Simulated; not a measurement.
# Scatterers in a linear C chain, part 5 of 5

Wanted: T(E), conductance and thermopower of the chain with each of a few defects.

DFT LDA, plane waves, PAW; relaxation of a chain's period (the session's first sound run).

So far, conductance of the junction (G₀): step 4 (transmission between the leads, 16 atoms, spin none, defect …) 0.984; step 7 (spin polarised, linear C chain, one C replaced by Ni, defect …) 1.33; step 10 (18 atoms, defect HH set into the chain) 0.0329.

### 12. The same system on other settings: output.transmission.reduced_basis = false

This step: DFT LDA, plane waves, PAW; transmission of a junction in a chain; changed: output.transmission.reduced_basis = false.

System of this step: linear C chain, one atom moved sideways, not relaxed. The cell holds 16 atoms: 16 C. Its edges and angles: a = 7.500 Å, b = 7.500 Å, c = 20.407 Å, α = 90.0°, β = 90.0°, γ = 90.0°. Regions: held atoms, 8 atoms (8 C); free atoms, 8 atoms (8 C). Vacuum lies along a and b. The structure's axis is c.

The atoms of the transmission run (one atom moved sideways, not relaxed) are kept and the input is varied, to see whether the result depends on it. The ELF is not written this time.

Input file input.yaml:

```yaml
crystal:
  lattice:
    - [7.5, 0.0, 0.0]
    - [0.0, 7.5, 0.0]
    - [0.0, 0.0, 20.4067574276]
  atoms:
    - { symbol: C, position: [0.5, 0.5, 0.0] }
    - { symbol: C, position: [0.5, 0.5, 0.0625] }
    - { symbol: C, position: [0.5, 0.5, 0.125] }
    - { symbol: C, position: [0.5, 0.5, 0.1875] }
    - { symbol: C, position: [0.5, 0.5, 0.25] }
    - { symbol: C, position: [0.5, 0.5, 0.3125] }
    - { symbol: C, position: [0.5, 0.5, 0.375] }
    - { symbol: C, position: [0.5, 0.5, 0.4375] }
    - { symbol: C, position: [0.66, 0.5, 0.5] }
    - { symbol: C, position: [0.5, 0.5, 0.5625] }
    - { symbol: C, position: [0.5, 0.5, 0.625] }
    - { symbol: C, position: [0.5, 0.5, 0.6875] }
    - { symbol: C, position: [0.5, 0.5, 0.75] }
    - { symbol: C, position: [0.5, 0.5, 0.8125] }
    - { symbol: C, position: [0.5, 0.5, 0.875] }
    - { symbol: C, position: [0.5, 0.5, 0.9375] }
kpoints:
  mp_grid: { grid: [1, 1, 6] }
scf:
  occupations: { method: fermi_dirac, width: 0.05 }
hamiltonian:
  xc: lda
output:
  transmission:
    e_range: [-2, 2]
    de: 0.035
    kmesh: [1, 1]
    reduced_basis: false
    leads: [[15, 0]]
  dos: { projected: true, e_range: [-4, 3] }
  write_potential: true
  write_density: true
  volumetric_format: npy
```

The run is started by

```
$ dft run input.yaml --threads 4 --pin off --max-ram 8192MiB --backend cpu --events-out ev --progress --plain --runs-dir out
```

Numbers of over 12 decimals in the logs are rounded to 6 here.

What it wrote:

```text
[...]
Crystal: 16 atoms, lattice volume = 1147.880 Å³
Basis set: ecut = 420 eV, 22501 PW (Γ)
Bands: 48, of which v1, the nominal top of the filled ones, is band 32 counted from 1 (31 counted from 0)
Symmetry: 4 space group operations
[...]
k-points: 4 of 6
[...]
SCF iter   1: F=—  HF=-3862.121324 eV  |F-HF|=—  |Δ(HF+E_count)|=         —  Δρ=5.09e-3  dr2=3.45e-1  ethr=1.77e-3  ⟨swp⟩=13.5  Hψ=1328  notcnv=0  defer=14
[...]
SCF iter   9: F=-3862.105745 eV  HF=-3862.105745 eV  |F-HF|=2.56e-8  |Δ(HF+E_count)|=   1.84e-6  Δρ=2.67e-6  dr2=9.13e-8  ethr=1.56e-10  ⟨swp⟩=19.0  Hψ=1130  notcnv=0
SCF 1 converged in 9 iterations: F = -3862.105745 eV  dr2 = 9.13e-8
[...]
transmission: 6 of 29 steps passed
transmission: 10 of 29 steps passed
[...]
transmission: 29 of 29 steps passed
[...]
SCF converged after 9 iterations
Free energy (F): -3862.105745 eV
[...]
Internal energy: -3862.051085 eV  (E = F + TS)
E sigma→0 (E₀):  -3862.078415 eV
Entropy (-TS):   -0.054660 eV (-3.416 meV/atom)
Fermi energy:    -4.162101 eV
[...]
--- Band table (eV) ---
  k-point 0: bands = [... 28 lower, -6.1297, -5.7324, -5.0103, -4.1503, -3.9606, -3.8563, -2.8649, -1.8876, ... 12 higher]
  k-point 1: bands = [... 28 lower, -6.0872, -5.6089, -5.0513, -4.2758, -4.1116, -3.5310, -2.8826, -2.0281, ... 12 higher]
  k-point 2: bands = [... 28 lower, -6.0070, -5.3639, -5.1320, -4.6110, -4.0378, -3.1659, -2.9203, -2.3219, ... 12 higher]
  k-point 3: bands = [... 28 lower, -5.9672, -5.1842, -5.1727, -4.8160, -4.0018, -2.9405, -2.9244, -2.5472, ... 12 higher]
--- Transmission ---
  basis      : 497 plane waves across, 29 finite elements along
  points     : 1, standing for a mesh of 1 x 1
[...]
filled         : 67.3 meV over the level at which it is neutral
    channels       : 2.000000e0 a spin
[...]
junction   : crystal 0 to crystal 0, 0.11 to 19.24 Å
    transmission   : 9.830180e-1 a spin
    conductance    : 1.3549e14 S/m² at 300 K (1.3550e14 on every other energy)
[...]
resistance     : 3.7508e-3 Ω µm² beyond half of each lead's own
```

Elapsed: 3.9 min, on 4 threads of Arm Neoverse V1, shared host; peak memory 3 GiB; 15 min of CPU time.

This step gave:

- energy at zero smearing: -3862.0784 eV
- transmission at the energy nearest the Fermi level, one spin: 0.9830
- step of the lead's Hamiltonian: 13.9 meV
- conductance of the junction: 0.9836 G₀

Table of transmission, one spin by energy, zero at the Fermi level:

```csv
energy (eV),"transmission, one spin"
-2.000,0.420
-1.895,0.442
-1.790,0.470
-1.685,0.500
-1.615,0.522
-1.510,0.558
-1.405,0.594
-1.300,0.632
-1.195,0.669
-1.090,0.706
-0.985,0.742
-0.915,0.765
-0.810,0.798
-0.705,0.829
-0.600,0.857
-0.495,0.884
-0.390,0.908
-0.285,0.931
-0.215,0.945
-0.110,0.965
-0.005,0.983
0.100,0.999
0.205,1.01
0.310,1.02
0.415,1.03
0.485,1.03
0.590,1.03
0.695,1.02
0.800,1.00
0.905,0.977
1.010,0.946
1.115,0.908
1.185,0.880
1.290,0.834
1.395,0.785
1.500,0.734
1.605,0.682
1.710,0.631
1.815,0.581
1.885,0.549
```

The open channels of the lead, one spin stays at 2 for energy from -2 to 1.99 eV.

It took 3.9 min against 19 s for the run it varies, and the conductance is 0.984 G₀ against 0.984 G₀.

The transmission at the energy nearest the Fermi level, one spin, channels at the energy nearest the Fermi level, one spin, step of the lead's Hamiltonian and conductance of the junction stay within 0.2 % plus 0.001 of the run it varies.

### 13. Outcome

```
conductance of the perfect wire                   : 2.00 G₀
conductance, one atom moved sideways, not relaxed : 0.984 G₀
thermopower, one atom moved sideways, not relaxed : -1.19 μV/K
conductance, one C replaced by Ni                 : 1.33 G₀
thermopower, one C replaced by Ni                 : 3.95 μV/K
conductance, HH set into the chain                : 0.0329 G₀
thermopower, HH set into the chain                : -2.47 μV/K
```

**Reading.** The lowest conductance comes with HH set into the chain (0.0329 G₀) and the highest with one C replaced by Ni (1.33 G₀). With one atom moved sideways, not relaxed, 49 % of the conductance of that run's own lead (2.00 G₀) is left. With one C replaced by Ni, 67 % of the conductance of that run's own lead (2.00 G₀) is left. With HH set into the chain, 2 % of the conductance of that run's own lead (2.00 G₀) is left, so it blocks most of the current. Transport is coherent and elastic here: the atoms are frozen, so scattering by vibrations plays no part. The free region is short: held atoms still bear up to 4.6 eV/Å after a relaxation, and in that cell it isn't centred on the defect. No search over magnetic orders was made; another may lie lower. In 1 run the program finds the step of the lead's Hamiltonian too large, so longer leads may change the transmission. The lead's cell of one atom keeps the chain straight and evenly spaced; a zigzag or dimerised form may lie lower.

[Logs are printed without paths, hosts, clocks, repeated set-up lines and the standing remarks that a program may print on its own settings, such as how far it seeks lower states.]

[Hosts, paths, dates, database ids (printed as entryN), source tags and the programs' standing remarks are cut or masked in the printed files.]
